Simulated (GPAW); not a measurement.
# Near-edge structure at the As K edge of zinc-blende (AlAs)₁₋ₓ(InAs)ₓ at x = 1, part 2 of 2

Aim: the As K edge in zinc-blende (AlAs)₁₋ₓ(InAs)ₓ at x = 1, one member of a composition series.

GPAW 26.7.0; X-ray absorption from dipole matrix elements to empty bands, plane-wave PAW LDA.

So far. Step 2 (Ground state of the crystal): The mesh shows no gap, so the system is treated as a metal and the core electron is put at the Fermi level (neutral cell).

## Step 4: Spectrum with XCH, As atom 2

The holes are 8.6 Å apart. In GPAW the data set carries the hole's charge, so charge=0 means a charged cell and charge=-1 a neutral one. The excited electron is kept in the cell, where it fills the lowest empty states and screens the hole. After the field has converged, empty bands are computed with the density fixed and the dipole matrix elements are summed.

The absorber has 4 In at 2.62 Å (tetrahedral).

Contents of xas.py:

```python
import numpy as np
from ase import Atoms
from ase.parallel import parprint, paropen
from gpaw import GPAW, PW, FermiDirac, Mixer, MixerDif, setup_paths
from gpaw.test import gen
setup_paths.insert(0, '.')
gen('As', name='fch1s', xcname='LDA', corehole=(1, 0, 1), write_xml=True)
from gpaw.mpi import world
world.barrier()

atoms = Atoms('InAsInAsInAsInAsInAsInAsInAsInAs',
    cell=[[0, 6.058, 6.058],
     [6.058, 0, 6.058],
     [6.058, 6.058, 0]],
    scaled_positions=[[0, 0, 0],
     [0.125, 0.125, 0.125],
     [0, 0, 0.5],
     [0.125, 0.125, 0.625],
     [0, 0.5, 0],
     [0.125, 0.625, 0.125],
     [0, 0.5, 0.5],
     [0.125, 0.625, 0.625],
     [0.5, 0, 0],
     [0.625, 0.125, 0.125],
     [0.5, 0, 0.5],
     [0.625, 0.125, 0.625],
     [0.5, 0.5, 0],
     [0.625, 0.625, 0.125],
     [0.5, 0.5, 0.5],
     [0.625, 0.625, 0.625]],
    pbc=True)
atoms.calc = calc = GPAW(legacy_gpaw=True, mode=PW(400, force_complex_dtype=True), xc='LDA', setups={1: 'fch1s'},
    kpts={'size': (3, 3, 3), 'gamma': True}, occupations=FermiDirac(0.1),
    charge=-1, mixer=Mixer(0.1, 5, 50), maxiter=150,
    convergence={'density': 0.0001, 'eigenstates': 1e-6}, txt='scf.txt')
energy = atoms.get_potential_energy() + calc.get_reference_energy()
ef = calc.get_fermi_level()
out = dict(energy=energy, fermi=ef, forces=atoms.get_forces().tolist())
parprint(f'all-electron energy {energy:.4f} eV, Fermi level {ef:.4f} eV')
ev = np.array([[calc.get_eigenvalues(k, s) for k in range(len(calc.get_ibz_k_points()))] for s in range(calc.get_number_of_spins())])
out['homo'], out['lumo'], out['counts'] = ev[ev < ef].max(), ev[ev > ef].min(), sorted(set((ev < ef).sum((0, 2)).tolist()))
out['filled'] = (ev[:, 0] < ef).sum(1).tolist()

from ase.units import Ha
from gpaw.xas import dipole_matrix_elements
nb = int(calc.get_number_of_electrons() / 2) + 227
top, nb = nb, nb + 8 + nb // 12
nscf = calc.fixed_density(kpts={'size': (4, 4, 4), 'gamma': True}, nbands=nb,
    convergence={'bands': top, 'eigenstates': 5e-3}, maxiter=60, txt='nscf.txt')
cell = atoms.cell.array
ops = [cell.T @ U.T @ np.linalg.inv(cell.T) for U in nscf.wfs.kd.symmetry.op_scc]
E = np.arange(-6, 30, 0.1)
fwhm = np.interp(E, [4, 25], [2.14, 3.5])
Y, X, zero, highest = 0, 0, 1e9, 1e9
for spin in range(nscf.get_number_of_spins()):
    wfs = nscf.wfs
    mine = wfs.bd.get_slice()  # this rank's bands
    A = dipole_matrix_elements(wfs.setups[1])
    eps = np.zeros((wfs.kd.nibzkpts, nb))
    d = np.zeros((3, A.shape[1], wfs.kd.nibzkpts, nb), complex)
    for kpt in wfs.kpt_u:
        if kpt.s == spin and 1 in kpt.P_ani:
            eps[kpt.k, mine] = kpt.eps_n * Ha
            d[:, :, kpt.k, mine] = (kpt.weight * wfs.nspins / 2) ** 0.5 * np.inner(A, kpt.P_ani[1])
    world.sum(eps)
    world.sum(d)
    T = np.einsum('amkn,bmkn->abkn', d, d.conj()).real
    T = sum(np.einsum('ai,ijkn,bj->abkn', R, T, R) for R in ops) / len(ops)
    empty = eps > ef
    zero, highest = min(zero, eps[empty].min()), min(highest, eps[:, top - 1].min())
    lines = [(eps, T, empty)] if spin == 0 else lines + [(eps, T, empty)]
for eps, T, empty in lines:
    f = np.einsum('aakn->akn', T).reshape(3, -1)
    x = eps.ravel() - zero
    w = np.interp(x, E, fwhm) / 2.35482
    g = np.exp(-0.5 * ((E[:, None] - x) / w) ** 2) / (w * (2 * np.pi) ** 0.5)
    Y = Y + (f * empty.ravel()) @ g.T
    X = X + (f * ~empty.ravel()) @ g.T
out.update(E=E.round(2).tolist(), xas=Y.tolist(), xes=X.tolist(), zero=zero, valid=highest - zero, nk=len(eps), nb=nb)
for i in range(0, len(E), 10):
    parprint(f'{E[i]:7.2f}', *(f'{v:10.3e}' for v in Y[:, i]))
import json
with paropen('out.json', 'w') as f:
    json.dump(out, f)
```

Run with:

```bash
$ OMP_NUM_THREADS=1 mpirun -n 4 gpaw python xas.py
```

Numbers of over 12 decimals in the logs are rounded to 6 here.

Output:

```text
Input parameters:
  charge: -1
  convergence: {density: 0.0001,
                eigenstates: 1e-06}
  kpts: {gamma: True,
         size: (3, 3, 3)}
  maxiter: 150
  mixer: {backend: pulay,
          beta: 0.1,
          method: separate,
          nmaxold: 5,
          weight: 50}
  mode: {ecut: 400.0,
         force_complex_dtype: True,
         name: pw}
  occupations: {fixmagmom: False,
                name: fermi-dirac,
                width: 0.1}
  setups: {1: fch1s}

Initialize ...

[... PAW data sets ...]

Reference energy: -1758143.359231  # eV

Spin-paired calculation

[... convergence settings ...]
Symmetries present (total): 6
  [... symmetry matrices ...]

27 k-points: 3 x 3 x 3 Monkhorst-Pack grid
6 k-points in the irreducible part of the Brillouin zone
       k-points in crystal coordinates                weights
   0:     0.00000000    0.00000000    0.00000000          1/27
   1:     0.33333333    0.00000000   -0.33333333          6/27
   2:     0.33333333    0.00000000    0.00000000          6/27
   3:     0.33333333    0.33333333   -0.33333333          6/27
   4:     0.33333333    0.33333333    0.00000000          6/27
   5:     0.33333333    0.33333333    0.33333333          2/27

Wave functions: Plane wave expansion
  Cutoff energy: 400.000 eV
  Number of coefficients (min, max): 7991, 8100
  Pulay-stress correction: 0.000000 eV/Ang^3 (de/decut=0.000000)
  Using FFTW library
  Wavefunction extrapolation:
    Improved wavefunction reuse through dual PAW basis

Occupation numbers: Fermi-Dirac:
  width: 0.1000  # eV

Eigensolver
   Davidson(niter=2)

Densities:
  Coarse grid: 40*40*40 grid
  Fine grid: 80*80*80 grid
  Total Charge: 0.000000

Density mixing:
  Method: separate
  Backend: pulay
  Linear mixing parameter: 0.1
  old densities: 5
  Width of damping distribution: 1.1
  Damping of long wavelength oscillations: 50

[... Hamiltonian set-up ...]
Number of atoms: 16
Number of atomic orbitals: 104
Number of bands in calculation: 91
Number of valence electrons: 145
Bands to converge: occupied

... initialized

Initializing position-dependent things.

Density initialized from atomic densities
Creating initial wave functions:
  91 bands from LCAO basis set

                              As
                     As
                         In
                       As
                In
             As             As
                  In
                   As
         In             In
                     As
              In
            As
                In
       In

Atomic positions and initial magnetic moments

Positions:
   0 In     0.000000    0.000000    0.000000    ( 0.0000,  0.0000,  0.0000)
   1 As     1.514500    1.514500    1.514500    ( 0.0000,  0.0000,  0.0000)
   2 In     3.029000    3.029000    0.000000    ( 0.0000,  0.0000,  0.0000)
   3 As     4.543500    4.543500    1.514500    ( 0.0000,  0.0000,  0.0000)
   4 In     3.029000    0.000000    3.029000    ( 0.0000,  0.0000,  0.0000)
   5 As     4.543500    1.514500    4.543500    ( 0.0000,  0.0000,  0.0000)
   6 In     6.058000    3.029000    3.029000    ( 0.0000,  0.0000,  0.0000)
[...]
13 As     4.543500    4.543500    7.572500    ( 0.0000,  0.0000,  0.0000)
  14 In     6.058000    6.058000    6.058000    ( 0.0000,  0.0000,  0.0000)
  15 As     7.572500    7.572500    7.572500    ( 0.0000,  0.0000,  0.0000)

Unit cell:
           periodic     x           y           z      points  spacing
  1. axis:    yes    0.000000    6.058000    6.058000    40     0.1749
  2. axis:    yes    6.058000    0.000000    6.058000    40     0.1749
  3. axis:    yes    6.058000    6.058000    0.000000    40     0.1749

  Lengths:   8.567306   8.567306   8.567306
  Angles:   60.000000  60.000000  60.000000

Effective grid spacing dv^(1/3) = 0.1908

iter:   1   -87.873295
iter:   2   -85.544509   -1.83  -1.17
iter:   3   -82.950269   -1.41  -1.23
iter:   4   -83.003472   -2.47  -1.47
iter:   5   -82.746902   -2.34  -1.59
iter:   6   -82.703587   -3.15  -2.11
iter:   7   -82.696436c  -3.90  -2.43
iter:   8   -82.696428c  -4.56  -2.99
iter:   9   -82.695838c  -4.71  -2.96
iter:  10   -82.695830c  -5.65  -3.40
iter:  11   -82.695823c  -6.03c -3.52
iter:  12   -82.695835c  -6.60c -3.72
iter:  13   -82.695830c  -6.75c -3.75
iter:  14   -82.695813c  -7.10c -3.85
iter:  15   -82.695820c  -7.20c -4.16c

Converged after 15 iterations.

Dipole moment: (-25.575673, -25.575673, -25.575673) |e|*Ang

Energy contributions relative to reference atoms: (reference = -1758143.359231)

Kinetic:       +220.266271
Potential:     -208.518325
External:        +0.000000
XC:             -96.738885
Entropy (-ST):   -0.060263
Local:           +2.325250
SIC:             +0.000000
--------------------------
Free energy:    -82.725951
Extrapolated:   -82.695820

Showing only first 2 kpts
 Kpt  Band  Eigenvalues  Occupancy
  0    70      4.43080    1.99984
  0    71      4.43080    1.99984
  0    72      4.43080    1.99984
  0    73      5.00894    1.94918

  1    70      3.20825    2.00000
  1    71      3.97994    2.00000
  1    72      6.04342    0.00246
[...]
Fermi level: 5.37362

No gap
No difference between direct/indirect transitions

Forces in eV/Ang:
  0 In   -0.44160   -0.44160   -0.44160
  1 As   -0.00000   -0.00000   -0.00000
  2 In    0.44160    0.44160   -0.44160
  3 As    0.00000    0.00000    0.12183
  4 In    0.44160   -0.44160    0.44160
  5 As    0.00000    0.12183    0.00000
  6 In    0.04461   -0.04461   -0.04461
[...]
13 As   -0.00000   -0.00000   -0.12183
 14 In    0.04461    0.04461    0.04461
 15 As    0.00000    0.00000    0.00000
Scalar-relativistic atomic LDA calculation for As (Arsenic, Z=33)
Core hole in 1s state (1s occupation: 1.0)
600 radial gridpoints.
|------------------------------------------------|
|------------------------------------------------|
[... the atom generator's iteration count ...]

Energy contributions:
-------------------------
Kinetic:    +1848.221203
XC:           -71.222916
Potential:  -3597.180510
-------------------------
Total:      -1820.182222

state      eigenvalue         ekin         rmax
-----------------------------------------------
1s^1.0 :  -444.459913   558.285946        0.030
2s^2.0 :   -58.180552   111.436223        0.167
2p^6.0 :   -52.176827   110.075392        0.132
3s^2.0 :    -8.028461    26.279806        0.509
3p^6.0 :    -5.986494    24.168502        0.501
3d^10.0:    -2.371475    19.328099        0.450
4s^2.0 :    -0.979366     3.858684        1.503
4p^3.0 :    -0.574271     2.680492        1.743
-----------------------------------------------
(units: Bohr and Hartree)

Generating PAW setup
Kinetic energy of the core from tauc = 1852.031774
Cutoffs:
rc(s)=2.000
rc(p)=2.000
rc(d)=2.000
rc(vbar)=1.800
rc(comp)=2.000
rc(nct)=2.000

Kinetic energy of the core states: 1832.462358
Charge: 1.0
Core electrons: 27.0
Valence electrons: 5.0
Pseudo-core charge: 0.757500
Shape function alpha=2.500
Pseudo-electron charge 6.380557
state    eigenvalue         norm
--------------------------------
4s(2) :    -0.979366     1.263349
*s    :     0.020634
4p(3) :    -0.574271     1.032119
*p    :     0.425729
*d    :     0.000000
--------------------------------

Diagonalizing with gridspacing h=0.050

state   all-electron     PAW
-------------------------------
4s:      -0.979366    -0.979786
4p:      -0.574271    -0.574667
*d:                   -0.129500
*f:                   -0.019130
-------------------------------
all-electron energy -1758226.0551 eV, Fermi level 5.3736 eV
[...]
27.00  1.079e-07  1.079e-07  1.079e-07
  28.00  1.205e-07  1.205e-07  1.205e-07
  29.00  1.219e-07  1.219e-07  1.219e-07
```

Elapsed: 4.4 min, on 4 MPI ranks of Arm Neoverse V2, shared host; peak memory 0.65 GiB; 18 min of CPU time.

The As K spectrum, As atom 2, excited-electron core hole (neutral cell) (energy from the lowest empty level; intensity scaled to a mean of 1 over the first 20 eV):

```csv
E (eV),intensity
-2.0,0.02
-1.5,0.07
-1.0,0.19
-0.5,0.42
0.0,0.74
0.5,1.05
1.0,1.27
1.5,1.37
2.0,1.41
2.5,1.47
3.0,1.54
3.5,1.55
4.0,1.50
4.5,1.45
5.0,1.42
5.5,1.39
6.0,1.35
6.5,1.28
7.0,1.18
7.5,1.04
8.0,0.87
8.5,0.72
9.0,0.62
9.5,0.61
10.0,0.65
10.5,0.71
11.0,0.78
11.5,0.83
12.0,0.85
12.5,0.86
13.0,0.86
13.5,0.85
14.0,0.84
14.5,0.83
15.0,0.82
15.5,0.79
16.0,0.76
16.5,0.73
17.0,0.71
17.5,0.73
18.0,0.77
18.5,0.83
19.0,0.88
19.5,0.92
20.0,0.94
20.5,0.96
21.0,0.97
21.5,0.98
22.0,0.97
22.5,0.95
23.0,0.90
23.5,0.85
24.0,0.80
24.5,0.76
25.0,0.75
25.5,0.78
26.0,0.82
26.5,0.89
27.0,0.97
27.5,1.04
28.0,1.08
```

Main maxima below 27 eV (height): 3.4 eV (1.55), 12.6 eV (0.86) and 21.6 eV (0.98). A K edge sees empty p states on the absorber.

The energy difference (zero at 11880 eV) isn't read as a photon energy: for so heavy an absorber the terms left out (the hole's spin, the functional's error) amount to tens of eV or more.

## Step 5: What came out

```
absorber and edge             : As K, atom 2 of the ground-state input (counted from 1)
surroundings                  : 4 In at 2.62 Å (tetrahedral)
highest intensity below 24 eV : 3.4 eV above the zero, height 1.55
```

What this shows: The As K edge of atom 2, with 4 In at 2.62 Å (tetrahedral), has its highest intensity of the first 24 eV at 3.4 eV above the zero, 1.6 times the mean level of the first 20 eV (Gaussian full width 2.14 eV up to 4 eV, rising linearly to 3.5 eV at 25 eV). The script folds with a Gaussian, whereas the core hole's own line is a Lorentzian, so the onset is too steep and the first peak too high. The unit cell's mesh shows no gap over 0.35 eV. That is right for a metallic compound; for a small-gap or correlated insulator it would be the fault of the functional or of the assumed magnetic order, and the hole would be screened too well.

[Banner, clock and machine lines of the logs are left out without a mark of their own.]

[Logs are printed without paths, hosts, clocks, repeated set-up lines and the standing remarks that a program may print on its own settings, such as how far it seeks lower states.]

[Hosts, paths, dates, database ids (printed as entryN), source tags and the programs' standing remarks are cut or masked in the printed files.]

[Lists of maxima count a maximum above −3 eV only where it reaches 4 % of the highest in the window and stands out from its surroundings by 2 % of it (1.5 % where it reaches 55 %); shoulders and weaker maxima are passed over, and of the rest the first, up to two pre-edge ones and the few strongest are named.]
